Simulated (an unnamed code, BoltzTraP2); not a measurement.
# Carriers in Na3TeBr (invented, antiperovskite type)

How do electrons and holes move in Na3TeBr (invented, antiperovskite type)? Find the band edges, their curvature and the transport coefficients against doping.

Calculated with the unnamed code; DFT PBE, scalar-relativistic, plane waves, PAW.

## Step 1: The structure

The structure is cubic, space group Pm-3m (No. 221). The conventional cell has a = 6.460 Å, b = 6.460 Å, c = 6.460 Å, α = 90.00°, β = 90.00°, γ = 90.00°. Nearest to Br lie 12 Na at 4.57 Å. Te has 6 Na at 3.23 Å nearest. Nearest to Na lie 2 Te at 3.23 Å. Farther neighbours and most contacts between anions are not listed.

## Step 2: A first look on a coarse mesh

A cheap first run: it tells metal from semiconductor and sets the mesh and the occupations of what follows.

The input, input.yaml:

```yaml
crystal:
  lattice:
    - [6.46, 0.0, 0.0]
    - [0.0, 6.46, 0.0]
    - [0.0, 0.0, 6.46]
  atoms:
    - { symbol: Br, position: [0.0, 0.0, 0.0] }
    - { symbol: Te, position: [0.5, 0.5, 0.5] }
    - { symbol: Na, position: [0.5, 0.5, 0.0] }
    - { symbol: Na, position: [0.5, 0.0, 0.5] }
    - { symbol: Na, position: [0.0, 0.5, 0.5] }
kpoints:
  mp_grid: { grid: [4, 4, 4] }
hamiltonian:
  xc: pbe
scf:
  occupations: { method: gaussian, width: 0.1 }
output:
  forces: true
  stress: true
  eigenvalues: true
```

The run is started by

```
dft run input.yaml --threads 4 --pin off --max-ram 9216MiB --backend cpu --events-out ev --progress --plain --runs-dir out
```

Numbers of over 12 decimals in the logs are rounded to 6 here.

Output:

```text
Engine: dft, x86_64-unknown-linux-gnu
Pseudopotentials: kind: paw
Pseudopotential: Br, paw, valence charge 7, recommended cutoff 420 eV (normal), Br.paw
Pseudopotential: Te, paw, valence charge 16, recommended cutoff 420 eV (normal), Te.paw
Pseudopotential: Na, paw, valence charge 9, recommended cutoff 420 eV (normal), Na.paw
Functional definition: PBE
  parameter kappa = 0.804
  parameter beta = 0.066725
  exchange = pbe_x(kappa = kappa, mu = beta*pi^2/3)
  correlation = pbe_c(beta = beta)
Crystal: 5 atoms, lattice volume = 269.586 Å³
Basis set: ecut = 420 eV, 5257 PW (Γ), exchange–correlation on 90×90×90 points (8 copies of the dense FFT grid, shifted against one another)
Bands: 30, of which v1, the nominal top of the filled ones, is band 25 counted from 1 (24 counted from 0)
Symmetry: 48 space group operations
Space group: Pm-3m (ITA 221), of the structure as read, at distance tolerance 6.5e-5 Å
k-points: 10 of 64
Non-local potential: Br, projectors of the file, l = 0: 2, l = 1: 2, l = 2: 2
Non-local potential: Te, projectors of the file, l = 0: 2, l = 1: 2, l = 2: 2, l = 3: 2
Non-local potential: Na, projectors of the file, l = 0: 3, l = 1: 2, l = 2: 1
PAW form: soft (Blöchl's): semilocal exchange-correlation on the pseudo side does not see the compensation charge
PAW one-centre angular grid: Br, 110 points (default); XC on 64 Gauss nodes
PAW one-centre angular grid: Te, 590 points (default); XC on 64 Gauss nodes
PAW one-centre angular grid: Na, 110 points (default); XC on 64 Gauss nodes
Initial density: superposition of atomic densities (neutral atoms: chi_scale 0, normalization atom), corrected by the library's trained network
Initial wavefunctions: pseudopotential atomic-orbital guess
Functional: x = pbe(κ = 0.804, μ = 0.219515), c = pbe(β = 0.066725)
SCF iter   1: F=—  HF=-14226.620882 eV  |F-HF|=—  |Δ(HF+E_count)|=         —  Δρ=1.46e-3  dr2=1.74e-2  ethr=1.77e-3  ⟨swp⟩=7.3  Hψ=1304  notcnv=0
preconditioner: auto → Resta (q_TF=auto, 2.060 Å⁻¹)  ε∞=3.0  [insulator: Δε(μ)=2.084 eV  Ē_g=6.049 eV  σ=0.100 eV  W_gap=1.00  n_scr=32 (ndim 8)  ℏωp=8.5 eV  f_vac=0.368  D(μ)=0.00/eV (n_scr^D=0)  ε∞_Penn≈3.0]
SCF iter   2: F=—  HF=-14226.614851 eV  |F-HF|=—  |Δ(HF+E_count)|=   6.03e-3  Δρ=5.36e-4  dr2=2.48e-3  ethr=3.49e-5  ⟨swp⟩=2.1  Hψ=471  notcnv=0  defer=1
SCF iter   3: F=—  HF=-14226.615472 eV  |F-HF|=—  |Δ(HF+E_count)|=   6.21e-4  Δρ=2.44e-4  dr2=3.54e-4  ethr=4.95e-6  ⟨swp⟩=2.0  Hψ=360  notcnv=0
automatic band count: iteration 3 solves 29 bands in place of 30: the levels show a gap, and the empty bands left out lie too high to hold charge; the band table lists the bands solved (type scf.n_extra_bands for more)
SCF iter   4: F=—  HF=-14226.615800 eV  |F-HF|=—  |Δ(HF+E_count)|=   3.28e-4  Δρ=7.38e-5  dr2=2.78e-5  ethr=7.08e-7  ⟨swp⟩=2.0  Hψ=370  notcnv=0
SCF iter   5: F=—  HF=-14226.615645 eV  |F-HF|=—  |Δ(HF+E_count)|=   1.55e-4  Δρ=2.17e-5  dr2=1.69e-6  ethr=5.56e-8  ⟨swp⟩=2.2  Hψ=462  notcnv=0
SCF iter   6: F=—  HF=-14226.615651 eV  |F-HF|=—  |Δ(HF+E_count)|=   6.21e-6  Δρ=5.43e-6  dr2=1.27e-7  ethr=3.37e-9  ⟨swp⟩=2.0  Hψ=388  notcnv=0
SCF iter   7: F=-14226.615652 eV  HF=-14226.615652 eV  |F-HF|=1.76e-8  |Δ(HF+E_count)|=   6.08e-7  Δρ=1.61e-6  dr2=9.34e-9  ethr=2.00e-10  ⟨swp⟩=7.5  Hψ=1328  notcnv=0
SCF 1 converged in 7 iterations: F = -14226.615652 eV  dr2 = 9.34e-9
  greatest PAW one-centre occupation: 0.999 electrons in one spin orbital (limit 2), on the Na atom at site 4 (counted from 0), in its partial waves of l = 0
SCF converged after 7 iterations
Free energy (F): -14226.615652 eV
Harris-Foulkes:  -14226.615652 eV  (|F-HF|=1.76e-8)
Internal energy: -14226.615652 eV  (E = F + TS)
E sigma→0 (E₀):  -14226.615652 eV
Fermi energy:    0.213127 eV
--- Per-component energies (eV) ---
  E_band       = -1164.135471
  E_kinetic    = 671.506982
  E_local      = -7354.586682  (includes V_loc(G=0)·N_el)
  E_nonlocal   = 104.583806
  E_hartree    = 3141.178146
  E_xc         = -503.590735
  E_vxc        = -355.078263  (∫ρ·V_xc dr)
  E_paw        = -7699.279988  (= ΣΔE_a)
  E_vpaw       = -512.914696  (= ΣTr[D̂ρ^β])
  E_aug_tail   = -0.000319  (compensation charges beyond the density's cutoff)
  E_ewald      = -2586.426863
  E_smearing   = -0.000000  (= −TS)
  E_closure    = 0.000000  (closes the sum)
  Σ components = -14226.615652   (vs F -14226.615652, Δ=0.00e0)
--- Forces (eV/Å), atoms counted from 1 ---
  atom   1  Br    -0.00000000     0.00000000     0.00000000
  atom   2  Te     0.00000000     0.00000000     0.00000000
  atom   3  Na    -0.00000000    -0.00000000     0.00000000
  atom   4  Na    -0.00000000    -0.00000000    -0.00000000
  atom   5  Na     0.00000000    -0.00000000     0.00000000
  max |Σ_I F_I| component: 9.85e-29 eV/Å
--- Stress (GPa, compression-positive) ---
       -2.066586       0.000000       0.000000
        0.000000      -2.066586       0.000000
        0.000000       0.000000      -2.066586
  P = ⅓ Tr σ = -2.0666 GPa (-20.666 kbar)
--- Band table (eV; the first three rows and the last of 10) ---
  k-point 0: bands = [... 21 lower, -1.1939, -0.8037, -0.8037, -0.8037, 1.2246, 3.1211, 3.1211, 5.8704]
  k-point 1: bands = [... 21 lower, -1.1353, -1.0245, -0.8562, -0.8562, 1.7103, 3.2904, 3.3768, 5.1378]
  k-point 2: bands = [... 21 lower, -1.0165, -1.0165, -0.9690, -0.9690, 2.3468, 3.2081, 3.5504, 4.7818]
  k-point 9: bands = [... 21 lower, -1.3057, -1.1134, -1.1134, -1.1134, 3.7181, 3.7181, 3.7181, 4.4721]
```

The job ended after 0.55 s (4 threads of AMD EPYC 9R45, shared host; peak memory 0.63 GiB).

This step gave:

```
free energy                         : -14226.6157 eV
pressure                            : -2.067 GPa
energy per atom                     : -2845.3231 eV
volume per atom                     : 53.92 Å³
VBM k                               : 0, 0, 0
CBM k                               : 0, 0, 0
gap on the ground-state mesh        : 2.028 eV
direct gap on the ground-state mesh : 2.028 eV
```

The cell starts stretched (-2.1 GPa), and the mesh shows a gap of 2.03 eV.

## Step 3: Relaxation, k-mesh 4×4×4

Gaps and masses hang on the geometry, which is therefore relaxed at this level first.

input.yaml: that of step 2 with these lines changed.

```diff
@@ -16,3 +16,3 @@
 scf:
-  occupations: { method: gaussian, width: 0.1 }
+  occupations: { method: gaussian, width: 0.02 }
 output:
@@ -21 +21,6 @@
   eigenvalues: true
+relax:
+  adjacent_minimum: "off"
+  f_tol: 0.005
+  max_steps: 80
+  cell: { stress_tol: 0.05 }
```

Output:

```text
[...]
Crystal: 5 atoms, lattice volume = 269.586 Å³
Basis set: ecut = 420 eV, 5257 PW (Γ), exchange–correlation on 90×90×90 points (8 copies of the dense FFT grid, shifted against one another)
Bands: 30, of which v1, the nominal top of the filled ones, is band 25 counted from 1 (24 counted from 0)
Symmetry: 48 space group operations
[...]
k-points: 10 of 64
[...]
SCF iter   1: F=—  HF=-14226.620733 eV  |F-HF|=—  |Δ(HF+E_count)|=         —  Δρ=1.47e-3  dr2=1.75e-2  ethr=1.77e-3  ⟨swp⟩=8.6  Hψ=1353  notcnv=0
[...]
SCF iter   7: F=-14226.615652 eV  HF=-14226.615652 eV  |F-HF|=1.77e-8  |Δ(HF+E_count)|=   6.10e-7  Δρ=1.64e-6  dr2=9.40e-9  ethr=2.00e-10  ⟨swp⟩=10.4  Hψ=1439  notcnv=0
SCF 1 converged in 7 iterations: F = -14226.615652 eV  dr2 = 9.40e-9
[...]
relax step   1: F+E_penalty+E_count = -14226.61565185 eV  Δ(F+E_penalty+E_count) = +0.000e0 eV  max|allowed force component| = 2.368e-28 eV/Å  Δτ_max = 0.0000 Å  P = -2.067 GPa  Ω = 269.586 Å³  (7 SCF iters, dr2 threshold 1.00e-7 eV, accepted)
Crystal: 5 atoms, lattice volume = 253.548 Å³
Basis set: ecut = 420 eV, 4945 PW (Γ), exchange–correlation on 90×90×90 points (8 copies of the dense FFT grid, shifted against one another)
[...]
iter 1 solved again at ethr=4.28e-5 eV; its pass at ethr=3.10e-3 eV (dr2=2.14e-2 eV) is discarded
[...]
SCF iter   6: F=-14226.814730 eV  HF=-14226.814729 eV  |F-HF|=1.02e-6  |Δ(HF+E_count)|=   2.95e-6  Δρ=7.91e-6  dr2=2.66e-7  ethr=1.00e-9  ⟨swp⟩=8.0  Hψ=1474  notcnv=0
SCF 2 converged in 6 iterations: F = -14226.814730 eV  dr2 = 2.66e-7
[...]
relax step   2: F+E_penalty+E_count = -14226.81473015 eV  Δ(F+E_penalty+E_count) = -1.991e-1 eV  max|allowed force component| = 7.770e-30 eV/Å  Δτ_max = 0.0000 Å  P = -1.885 GPa  Ω = 253.548 Å³  energy of the carried Pulay correction = +5.399e-4 eV  (6 SCF iters, dr2 threshold 5.00e-7 eV, accepted)
Crystal: 5 atoms, lattice volume = 217.553 Å³
Basis set: ecut = 420 eV, 4337 PW (Γ), exchange–correlation on 90×90×90 points (8 copies of the dense FFT grid, shifted against one another)
[...]
SCF iter   7: F=-14227.155619 eV  HF=-14227.155619 eV  |F-HF|=4.54e-7  |Δ(HF+E_count)|=   6.24e-6  Δρ=5.46e-6  dr2=1.02e-7  ethr=1.00e-9  ⟨swp⟩=10.3  Hψ=1343  notcnv=0
SCF 3 converged in 7 iterations: F = -14227.155619 eV  dr2 = 1.02e-7
[...]
relax step   3: F+E_penalty+E_count = -14227.15561910 eV  Δ(F+E_penalty+E_count) = -3.409e-1 eV  max|allowed force component| = 4.776e-29 eV/Å  Δτ_max = 0.0000 Å  P = -0.993 GPa  Ω = 217.553 Å³  energy of the carried Pulay correction = +1.882e-3 eV  (7 SCF iters, dr2 threshold 5.00e-7 eV, accepted)
[...]
relax step   4: F+E_penalty+E_count = -14227.20102344 eV  Δ(F+E_penalty+E_count) = -4.540e-2 eV  max|allowed force component| = 1.313e-29 eV/Å  Δτ_max = 0.0000 Å  P = +0.737 GPa  Ω = 187.978 Å³  energy of the carried Pulay correction = +3.143e-3 eV  (7 SCF iters, dr2 threshold 5.00e-7 eV, accepted)
[...]
relax step   5: F+E_penalty+E_count = -14227.22188519 eV  Δ(F+E_penalty+E_count) = -2.086e-2 eV  max|allowed force component| = 1.269e-29 eV/Å  Δτ_max = 0.0000 Å  P = -0.102 GPa  Ω = 199.533 Å³  energy of the carried Pulay correction = +2.631e-3 eV  (6 SCF iters, dr2 threshold 5.00e-7 eV, accepted)
[...]
relax step   6: F+E_penalty+E_count = -14227.22245893 eV  Δ(F+E_penalty+E_count) = -5.737e-4 eV  max|allowed force component| = 8.936e-29 eV/Å  Δτ_max = 0.0000 Å  P = -0.008 GPa  Ω = 198.056 Å³  energy of the carried Pulay correction = +2.695e-3 eV  (5 SCF iters, dr2 threshold 2.59e-8 eV, accepted)
Basis set: ecut = 420 eV, 3887 PW (Γ), exchange–correlation on 80×80×80 points (8 copies of the dense FFT grid, shifted against one another)
[...]
SCF iter   6: F=-14227.219154 eV  HF=-14227.219154 eV  |F-HF|=6.55e-11  |Δ(HF+E_count)|=  3.73e-10  Δρ=8.40e-8  dr2=2.07e-11  ethr=1.00e-12  ⟨swp⟩=5.0  Hψ=1069  notcnv=0
SCF 7 converged in 6 iterations: F = -14227.219154 eV  dr2 = 2.07e-11
relax step   7: F+E_penalty+E_count = -14227.21915364 eV  Δ(F+E_penalty+E_count) = +3.305e-3 eV  max|allowed force component| = 2.356e-29 eV/Å  Δτ_max = 0.0000 Å  P = -0.011 GPa  Ω = 198.056 Å³  stress off target by 1.09e-2 GPa  SCF on the basis re-selected at this cell (its energy is not comparable with the rows above)  (6 SCF iters)
basis re-selected at this cell: Δ(F+E_penalty+E_count) = +3.305e-3 eV, ΔP = -0.003 GPa vs the last step (what re-selecting the basis moved, of the pressure what is left beyond the Pulay correction that the steps carried, after the strain that the cell walked since its last selection, with what the two solves' SCF thresholds leave and, on support functions, any second-order correction that the steps lacked; it is no measure of the basis error at this ecutwfc). The dense FFT grid was sized anew with the basis: this SCF ran on 40×40×40 points, the steps before it on 45×45×45, so part of this shift can come from that change (see relax.cell in the input reference). [rest of the remark cut]
SCF converged after 6 iterations
Free energy (F): -14227.219154 eV
[...]
Internal energy: -14227.219154 eV  (E = F + TS)
E sigma→0 (E₀):  -14227.219154 eV
Fermi energy:    1.717509 eV
[...]
--- Stress (GPa, compression-positive) ---
       -0.010941      -0.000000       0.000000
       -0.000000      -0.010941       0.000000
        0.000000       0.000000      -0.010941
  P = ⅓ Tr σ = -0.0109 GPa (-0.109 kbar)
--- Band table (eV; the first three rows and the last of 10) ---
  k-point 0: bands = [... 21 lower, -0.2163, 0.5099, 0.5099, 0.5099, 2.9249, 5.0049, 5.0049, 7.6229, ... 1 higher]
  k-point 1: bands = [... 21 lower, -0.1333, 0.1058, 0.4260, 0.4260, 3.6118, 5.2707, 5.4230, 7.0495, ... 1 higher]
  k-point 2: bands = [... 21 lower, -0.0079, -0.0079, 0.2993, 0.2993, 4.6102, 5.1835, 5.8556, 6.4009, ... 1 higher]
  k-point 9: bands = [... 21 lower, -0.1941, -0.1922, -0.1922, -0.1922, 5.5539, 5.5539, 5.5539, 6.9515, ... 1 higher]
--- Relaxed structure (6 steps of the walk, 6 accepted, 1 SCFs on fresh bases) ---
  F+E_penalty+E_count = -14227.21915364 eV   max|allowed force component| = 2.356e-29 eV/Å   (the final SCF, on the basis selected at the relaxed cell)
  cell:  # Å, volume = 198.0558 Å³
    - [5.829024, 0, 0]
    - [0, 5.829024, 0]
    - [0, 0, 5.829024]
  atoms:
    - { symbol: Br, position: [0, 0, 0] }
    - { symbol: Te, position: [0.500000, 0.500000, 0.500000] }
    - { symbol: Na, position: [0.500000, 0.500000, 0] }
    - { symbol: Na, position: [0.500000, 0, 0.500000] }
    - { symbol: Na, position: [0, 0.500000, 0.500000] }
```

The job ended after 4.1 s (4 threads; peak memory 0.66 GiB).

Relaxation path:

```
step  energy less that of the first step (eV)  largest force component (eV/Å)  pressure (GPa)  volume (Å³)
   1                                   0.0000                          0.0000           -2.07       269.59
   2                                  -0.1991                          0.0000           -1.88       253.55
   3                                  -0.5400                          0.0000           -0.99       217.55
   4                                  -0.5854                          0.0000            0.74       187.98
   5                                  -0.6062                          0.0000           -0.10       199.53
   6                                  -0.6068                          0.0000           -0.01       198.06
  7*                                  -0.6035                          0.0000           -0.01       198.06
```

Relaxation steps marked * repeat the geometry before them on a plane-wave basis chosen anew for their cell, so energy and pressure can jump there.

The run keeps the 48 symmetry operations that it works with, so distortions that break them were not tested.

```
conventional cell, symmetrised  before  after   change
                         a (Å)   6.460  5.829   -9.8 %
                         b (Å)   6.460  5.829   -9.8 %
                         c (Å)   6.460  5.829   -9.8 %
              volume (Å³/atom)   53.92  39.61  -26.5 %
```

Final coordinates:

```xyz
5
Lattice="5.8290 0.0000 0.0000 0.0000 5.8290 0.0000 0.0000 0.0000 5.8290" Properties=species:S:1:pos:R:3 pbc="T T T"
Br    0.0000    0.0000    0.0000
Te    2.9145    2.9145    2.9145
Na    2.9145    2.9145    0.0000
Na    2.9145    0.0000    2.9145
Na    0.0000    2.9145    2.9145
```

This step gave:

- free energy: -14227.2192 eV
- pressure: -0.01094 GPa
- energy per atom: -2845.4438 eV
- volume per atom: 39.61 Å³
- gap on the ground-state mesh: 2.415 eV
- direct gap on the ground-state mesh: 2.415 eV

The relaxation ends with a pressure of -0.01 GPa.

## Step 4: Relaxation, k-mesh 6×6×6

This relaxation starts from the cell in which the run before ended, with a plane-wave basis chosen for that cell.

input.yaml: that of step 3 with these lines changed.

```diff
@@ -2,5 +2,5 @@
   lattice:
-    - [6.46, 0.0, 0.0]
-    - [0.0, 6.46, 0.0]
-    - [0.0, 0.0, 6.46]
+    - [5.8290243244, 0.0, 0.0]
+    - [0.0, 5.8290243244, 0.0]
+    - [0.0, 0.0, 5.8290243244]
   atoms:
@@ -12,3 +12,3 @@
 kpoints:
-  mp_grid: { grid: [4, 4, 4] }
+  mp_grid: { grid: [6, 6, 6] }
 hamiltonian:
```

Output:

```text
[...]
Crystal: 5 atoms, lattice volume = 198.056 Å³
Basis set: ecut = 420 eV, 3887 PW (Γ), exchange–correlation on 80×80×80 points (8 copies of the dense FFT grid, shifted against one another)
Bands: 30, of which v1, the nominal top of the filled ones, is band 25 counted from 1 (24 counted from 0)
Symmetry: 48 space group operations
[...]
k-points: 20 of 216
[...]
--- Relaxed structure (1 steps of the walk, 1 accepted, 1 SCFs on fresh bases) ---
[...]
cell:  # Å, volume = 198.0558 Å³
    - [5.8290243244, 0.0, 0.0]
    - [0.0, 5.8290243244, 0.0]
    - [0.0, 0.0, 5.8290243244]
  atoms:
    - { symbol: Br, position: [0.0, 0.0, 0.0] }
    - { symbol: Te, position: [0.5, 0.5, 0.5] }
    - { symbol: Na, position: [0.5, 0.5, 0.0] }
    - { symbol: Na, position: [0.5, 0.0, 0.5] }
    - { symbol: Na, position: [0.0, 0.5, 0.5] }
[key lines of the parts left out:]
SCF converged after 6 iterations
Free energy (F): -14227.219579 eV
Fermi energy:    1.717225 eV
P = ⅓ Tr σ = -0.0115 GPa (-0.115 kbar)
```

Elapsed: 1.6 s, on 4 threads; peak memory 0.61 GiB; 5.5 s of CPU time.

Little changed from the start: no atom moved by 0.005 Å and no cell edge by 0.1 %.

This step gave:

```yaml
free_energy: -14227.2196 eV
pressure: -0.01149 GPa
energy_per_atom: -2845.4439 eV
```

## Step 5: Tight relaxation

The runs that follow take small differences, which need a base closer to rest than an ordinary relaxation gives.

input.yaml: that of step 4 with these lines changed.

```diff
@@ -16,3 +16,3 @@
 scf:
-  occupations: { method: gaussian, width: 0.02 }
+  occupations: { method: fixed }
 output:
@@ -23,4 +23,4 @@
   adjacent_minimum: "off"
-  f_tol: 0.005
-  max_steps: 80
-  cell: { stress_tol: 0.05 }
+  f_tol: 0.001
+  max_steps: 60
+  cell: { stress_tol: 0.01 }
```

Output:

```text
[...]
Crystal: 5 atoms, lattice volume = 198.056 Å³
Basis set: ecut = 420 eV, 3887 PW (Γ), exchange–correlation on 80×80×80 points (8 copies of the dense FFT grid, shifted against one another)
Bands: 30, of which v1, the nominal top of the filled ones, is band 25 counted from 1 (24 counted from 0)
Symmetry: 48 space group operations
[...]
k-points: 20 of 216
[...]
--- Relaxed structure (2 steps of the walk, 2 accepted, 1 SCFs on fresh bases) ---
[...]
cell:  # Å, volume = 197.9963 Å³
    - [5.828440, 0, 0.0]
    - [0, 5.828440, 0.0]
    - [0.0, 0.0, 5.828440]
  atoms:
    - { symbol: Br, position: [0, 0, 0] }
    - { symbol: Te, position: [0.5, 0.5, 0.5] }
    - { symbol: Na, position: [0.5, 0.5, 0] }
    - { symbol: Na, position: [0.5, 0, 0.5] }
    - { symbol: Na, position: [0, 0.5, 0.5] }
[key lines of the parts left out:]
SCF converged after 10 iterations
Free energy (F): -14227.219586 eV
Fermi energy:    0.511096 eV
P = ⅓ Tr σ = -0.0077 GPa (-0.077 kbar)
```

Elapsed: 2.3 s, on 4 threads; peak memory 0.61 GiB; 8.1 s of CPU time.

Little changed from the start: no atom moved by 0.005 Å and no cell edge by 0.1 %.

Numbers from this step:

```yaml
pressure: -0.007695 GPa
volume_per_atom: 39.60 Å³
gap_on_the_ground_state_mesh: 2.416 eV
direct_gap_on_the_ground_state_mesh: 2.416 eV
```

(Continued in part 2 of 4.)

[Launcher and loader lines and one remark on files are left out of these logs.]

[Logs are printed without paths, hosts, clocks, repeated set-up lines and the standing remarks that a program may print on its own settings, such as how far it seeks lower states.]

[Hosts, paths, dates, database ids (printed as entryN), source tags and the programs' standing remarks are cut or masked in the printed files.]
